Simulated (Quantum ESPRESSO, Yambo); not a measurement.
# Quasiparticle gap of SnSeS (1T monolayer (Janus)) in Yambo, part 3 of 3

Wanted: ground state, empty states, screening and self-energy for SnSeS (1T monolayer (Janus)).

Quantum ESPRESSO 7.5 and Yambo 5.3.0; PBE and many-body steps on it, plane waves. Known limits of the many-body steps: not at the basis limit; no spin-orbit coupling.

So far. Step 3 (Bands along the symmetry lines): The gap is 0.962 eV, −0.059 eV from the run before at this level. Step 4 (Empty states on the mesh, 6×6×1 mesh, 387 bands): On this mesh the gap is 0.962 eV.

### 6. Screening and self-energy, 6×6×1 mesh, 194 bands, screening to 142.9 eV

Now the one-shot GW correction: screening in the RPA, then the self-energy of the levels asked for.

This step: G0W0 on PBE, plane waves, norm-conserving pseudopotentials.

File gw2.in:

```
HF_and_locXC
gw0
dyson
ppa
em1d
rim_cut
rim_w
RandQpts= 3000000
RandGvec= 100 RL
CUTGeo= "slab z"
RandGvecW= 9 RL
EXXRLvcs= 104 Ry
VXCRLvcs= 416 Ry
Chimod= "HARTREE"
% BndsRnXp
 1 | 194 |
%
NGsBlkXp= 10.5 Ry
% LongDrXp
 1 | 1 | 0 |
%
% GbndRnge
 1 | 194 |
%
DysSolver= "n"
ExtendOut
PPAPntXp= 27.21138 eV
% QPkrange
 1 | 1 | 25 | 28 |
 4 | 4 | 25 | 28 |
%
```

Started as:

```
OMP_NUM_THREADS=1 mpirun -n 4 yambo -F gw2.in -J gw2 -C gw2 > gw2.log
```

Output:

```text
 Yambo, version 5.3.0

 [02] CORE Variables Setup
 =========================

  [... cell, symmetries and grids as in the set-up ...]

  [02.05] Energies & Occupations
  ==============================

  [X] === General ===
  [X] Electronic Temperature                        :  0.000000  0.000000 [eV K]
  [X] Bosonic    Temperature                        :  0.000000  0.000000 [eV K]
  [X] Finite Temperature mode                       : no
  [X] El. density                                   :  0.27876E+24 [cm-3]
  [X] Fermi Level                                   : -0.454077 [eV]

  [X] === Gaps and Widths ===
  [X] Conduction Band Min                           :  0.961698 [eV]
  [X] Valence Band Max                              :  0.000000 [eV]
  [X] Filled Bands                                  :  26
  [X] Empty Bands                                   :    27   387
  [X] Direct Gap                                    :  1.358854 [eV]
  [X] Direct Gap localized at k                     :   4
  [X] Indirect Gap                                  :  0.961698 [eV]
  [X] Indirect Gap between kpts                     :   1   4
  [X] Last valence band width                       :  0.774653 [eV]
  [X] 1st conduction band width                     :  1.298098 [eV]

 [03] Transferred momenta grid and indexing
 ==========================================

 IBZ Q-points                                      :   7
 BZ  Q-points                                      :   36

 K/Q-points units:
 rlu = crystal or reduced units; cc = cartesian coordinates; iku = interal k-units

 Q [1]          [rlu]:  0.000000  0.000000  0.000000
 Q [2]          [rlu]: -0.23073E-16  0.16667       0.0000
 Q [3]          [rlu]: -0.46145E-16  0.33333       0.0000
 Q [4]          [rlu]:  0.69218E-16 -0.50000       0.0000
 Q [5]          [rlu]:  0.166667  0.166667  0.000000
 Q [6]          [rlu]:  0.166667  0.333333  0.000000
 Q [7]          [rlu]:  0.333333  0.333333  0.000000

 [04] Coloumb potential Random Integration (RIM)
 ===============================================

 Performing RIM of v_slab

  [04.01] RIM initialization
  ==========================

  * Diagonal components only detected *

  8 x (sBL volume)        :  0.043788 [a.u.]
  sBZ random points       :  3000000
  Points outside the sBZ  :  24001124
  RL volume               :  0.197045 [a.u.]
  Integrated volume       :  0.197036 [a.u.]

  [04.02] RIM integrals
  =====================

  Gamma point sphere radius             :  0.039649 [a.u.]
  Points outside the sphere             :  2398760
  [Int_sBZ(q=0) 1/q^2]*(Vol_sBZ)^(-1/3) =:  7.501586
                                 should be <:  7.795600

  Summary of Coulomb integrals for non-metallic bands |Q|[au] RIM/Bare

  Q [1] 0.100000E-4 0.962285 * Q [2] 0.168858 1.002944
  Q [5] 0.292471 1.025942 * Q [3] 0.337716 1.024230
  Q [6] 0.446756 1.017703 * Q [4] 0.506574 1.014875
  Q [7] 0.584941 1.011225
  Non-periodic chartesian directions : none
  Optical renormalization            :  28.34589 [au]
  Polarizability dimension           : length

 [05] Coloumb potential CutOffslab
 =================================

 Cut directionsZ
 Slab Cutoff:Z
 Symmetry test passed : yes

 [WARNING] [Xp] User bands 1-194 break level degeneracy

 [06] Dipoles
 ============

  [06.01] Setup: observables and procedures
  =========================================

  [WARNING] [x,Vnl] slows the Dipoles computation. To neglect it rename the ns.kb_pp file

 [07] Dynamic Dielectric Matrix (PPA)
 ====================================

 [WR./gw2//ndb.pp]---------------------------------------------------------------
  Brillouin Zone Q/K grids (IBZ/BZ)                :    7   36    7   36
  RL vectors                                       :  26593 [WF]
  Coulomb cutoff potential                         : slab z
  Electronic Temperature                           :  0.000000 [K]
  Bosonic    Temperature                           :  0.000000 [K]
  PPA    diel. fun.  energies                      : Perdew, Burke & Ernzerhof(X)+Perdew, Burke & Ernzerhof(C)
  wavefunctions                                    : Perdew, Burke & Ernzerhof(X)+Perdew, Burke & Ernzerhof(C)
  Global Gauge                                     : length
  X matrix size                                    :   689
  X band range                                     :    1  194
  X e/h energy range                               : -1.000000 -1.000000 [eV]
  X Time ordering                                  : R
  X Hxc Kernel                                     : HARTREE
  X Drude frequency                                :  0.000000  0.000000
  X poles                                          :  100.0000 [o/o]
  RL vectors in the sum                            :  26593
  [r,Vnl] included                                 : yes
  Field direction                                  :  0.707107E-5  0.707107E-5   0.00000
  BZ energy Double Grid                            : no
  BZ energy DbGd points                            : 0
  BZ Q point size factor                           : -1.000000
  X Optical Averaged directions                    : none

 [08] Local Exchange-Correlation + Non-Local Fock
 ================================================

 [VXC] Plane waves :  180431
 [EXS] Plane waves :  22635

 QP @ state[ 1 ] K range:  1  1
 QP @ state[ 1 ] b range:  25  28
 QP @ state[ 2 ] K range:   4   4
 QP @ state[ 2 ] b range:  25  28

 [xc] Functional : Perdew, Burke & Ernzerhof(X)+Perdew, Burke & Ernzerhof(C)
 [xc] LIBXC used to calculate xc functional
  PP Number of Atomic Species                      :  3
  NLCC RL compoments                               :  180431
  PP Number of Atomic Species                      :  3
  NLCC RL compoments                               :  180431

 [xc] E_xc :  -45.32148 [Ha]
      E_xc :  -90.64297 [Ry]

  Local XC kind (lXC) : Perdew, Burke & Ernzerhof(X)+Perdew, Burke & Ernzerhof(C)
  Non-Local XC kind (nlXC) : Hartree-Fock

  Corrections @ K [1] :  [eV]
 <25|nlXC|25> = -16.47535 -0.50592E-17 <25|lXC|25> = -14.45446  0.29910E-30
 <26|nlXC|26> = -16.47532 -0.10105E-17 <26|lXC|26> = -14.45446 -0.18882E-15
 <27|nlXC|27> = -9.590992 -0.24731E-17 <27|lXC|27> = -12.84622 -0.18882E-15
 <28|nlXC|28> = -7.241613  0.53826E-18 <28|lXC|28> = -11.27862 -0.18882E-15

  Corrections @ K [4] :  [eV]
 <25|nlXC|25> = -15.97521 -0.79337E-18 <25|lXC|25> = -13.16894  0.20062E-15
 <26|nlXC|26> = -16.20802 -0.15217E-16 <26|lXC|26> = -13.86663 -0.18882E-15
 <27|nlXC|27> = -9.381032 -0.87915E-18 <27|lXC|27> = -12.56505 -0.94408E-16
 <28|nlXC|28> = -6.750505 -0.50815E-20 <28|lXC|28> = -10.96964 -0.27142E-15

 [09] Dyson equation: Newton solver
 ==================================

  [09.01] RIM-W interpolation
  ===========================

  [WARNING] RIM-W works only for 2D semiconductors with slab cutoff
  Found compatible q grid: 2D
  q_min[ 1 ]:  0.16667      0.37624E-11   0.0000     [rlu]
   0.166667  0.083333  0.000000 [iku]
  q_min[ 2 ]:  0.23073E-16  0.16667       0.0000     [rlu]
   0.23073E-16  0.16667       0.0000     [iku]
  G-vectors :   9
  G-vectors loaded:   63
  Number of interpolated frequencies:  2

  Evaluating coefficients q = 0
  Evaluating coefficients q = 0

  [09.02] RIM-W integrals
  =======================

  8 x (sBL volume)        :  0.043788 [a.u.]
  sBZ random points       :  3000000
  Points outside the sBZ  :  24001124
  RL volume               :  0.197045 [a.u.]
  Integrated volume       :  0.197036 [a.u.]

  [09.03] RIM integrals
  =====================

  Comparison between head Wc = W - v averages: < Wc > [au] RIM-W/RIM

   < -Wc [Q = 1] > 0.316934E-1 0.354088E-4 * < -Wc [Q = 2] > 0.005296 0.005125
   < -Wc [Q = 3] > 0.101576E-2 0.997298E-3 * < -Wc [Q = 4] > 0.351835E-3 0.347969E-3
   < -Wc [Q = 5] > 0.001469 0.001439 * < -Wc [Q = 6] > 0.499101E-3 0.494213E-3
   < -Wc [Q = 7] > 0.243079E-3 0.241847E-3

  Comparison between head Wc = W - v averages: < Wc > [au] RIM-W/RIM

   < -Wc [G = 1,G`=0] > 0.316934E-1 0.354088E-4 * < -Wc [G = 2,G`=0] >-0.001830 0.000000
   < -Wc [G = 3,G`=0] >-0.001830 0.000000 * < -Wc [G = 4,G`=0] >-0.991718E-5  0.00000
   < -Wc [G = 5,G`=0] >-0.989971E-5  0.00000 * < -Wc [G = 6,G`=0] > 0.143801E-3  0.00000
   < -Wc [G = 7,G`=0] > 0.143782E-3  0.00000 * < -Wc [G = 8,G`=0] >-0.256013E-4  0.00000
   < -Wc [G = 9,G`=0] >-0.255998E-4  0.00000

 [10] G0W0 (W PPA)
 =================

 [  GW  ] Bands range     :    1  194
 [GW/PPA] G damping       :  0.100000 [eV]

 QP @ state[ 1 ] K range:  1  1
 QP @ state[ 1 ] b range:  25  28
 QP @ state[ 2 ] K range:   4   4
 QP @ state[ 2 ] b range:  25  28

  Sc/G bands                                       :    1  194
  Sc/G damping                                     :  0.100000 ev
  Sc bands terminator                              : no
  Sx RL components                                 :  22635

  QP @ state[ 1 ] K range                          :  1  1
  QP @ state[ 1 ] b range                          :  25  28
  QP @ state[ 2 ] K range                          :   4   4
  QP @ state[ 2 ] b range                          :  25  28
  GF energies kind                                 : Perdew, Burke & Ernzerhof(X)+Perdew, Burke & Ernzerhof(C)
  GF WF`s kind                                     : Perdew, Burke & Ernzerhof(X)+Perdew, Burke & Ernzerhof(C)
  Xs energies kind                                 : Perdew, Burke & Ernzerhof(X)+Perdew, Burke & Ernzerhof(C)
  Xs WF`s kind                                     : Perdew, Burke & Ernzerhof(X)+Perdew, Burke & Ernzerhof(C)

 [14] Game Over & Game summary
```

This step gave:

```
G0W0 gap on the points computed              : 2.155 eV
starting gap on the mesh                     : 0.9617 eV
k of the valence top                         : 0, 0, 0
k of the conduction bottom                   : 0, -0.5, 0
least direct G0W0 gap on the computed points : 2.655 eV
Z at the valence top                         : 0.7578
Z at the conduction bottom                   : 0.7705
```

The gap on the mesh goes from 0.96 eV to 2.16 eV, a correction of +1.19 eV. The start differs from the 1.02 eV found before because the two sample other k points.

Limits: finite bands, cutoff and mesh; no spin-orbit coupling. v1 is the top filled band, c1 the lowest empty one. The levels before and after the correction (eV, zero at the valence-band top of each column):

|  | conduction bottom | valence top |
| --- | --- | --- |
| Kohn-Sham | 0.96 | 0.00 |
| G0W0 | 2.16 | 0.00 |

```
                   level  energy (eV)
Kohn-Sham        Γ v2-v1        0.000
Kohn-Sham           Γ c1        1.644
Kohn-Sham           Γ c2        3.277
Kohn-Sham  (0 -0.5 0) v2       -0.717
Kohn-Sham  (0 -0.5 0) v1       -0.397
Kohn-Sham  (0 -0.5 0) c1        0.962
Kohn-Sham  (0 -0.5 0) c2        4.259
     G0W0        Γ v2-v1        0.000
     G0W0           Γ c1        2.847
     G0W0           Γ c2        4.379
     G0W0  (0 -0.5 0) v2       -0.951
     G0W0  (0 -0.5 0) v1       -0.500
     G0W0  (0 -0.5 0) c1        2.155
     G0W0  (0 -0.5 0) c2        5.392
```

### 7. Where the time went

Times are wall times on the hardware named with each run, good to a factor of about two.

| step | time | memory (GiB) |
| --- | --- | --- |
| ground state | 48 s | 0.95 |
| bands along the symmetry lines | 24 s | 0.69 |
| empty states on the mesh | 4.8 min | 3.2 |

### 8. Results

| Quantity | Value |
| --- | --- |
| PBE gap | 0.96 eV, indirect |
| G0W0 gap on the mesh | 2.16 eV |
| GW settings | 6×6×1 mesh, 194 bands, screening to 142.9 eV, Godby-Needs plasmon pole |
| known limits | not at the basis limit; no spin-orbit coupling |

What this shows: G0W0 moves the gap on the mesh from 0.96 eV to 2.16 eV (+1.19 eV), with Z of 0.76 and 0.77 at the edges. Only 2 of the mesh's irreducible points were corrected, so a valley elsewhere could overtake. The dearest step here is «screening and self-energy». Bands and cutoff are finite, so the gap is not at the basis limit. The miss can reach some tenths of an eV and take either sign; the mesh is an error of its own. In the G0W0 run levels were corrected at 2 k points alone, so a gap called «on the mesh» is the least over those, and an edge elsewhere would be missed. The many-body steps are scalar-relativistic: spin-orbit coupling is not in them.

[Paths, hosts, dates, memory and timing lines, banners, echoed tables and standing remarks are left out of the program output.]

[Logs are printed without paths, hosts, clocks, repeated set-up lines and the standing remarks that a program may print on its own settings, such as how far it seeks lower states.]

[Runs of the session that timed out or met a known fault of the program may be left out.]

[Hosts, paths, dates, database ids (printed as entryN), source tags and the programs' standing remarks are cut or masked in the printed files.]
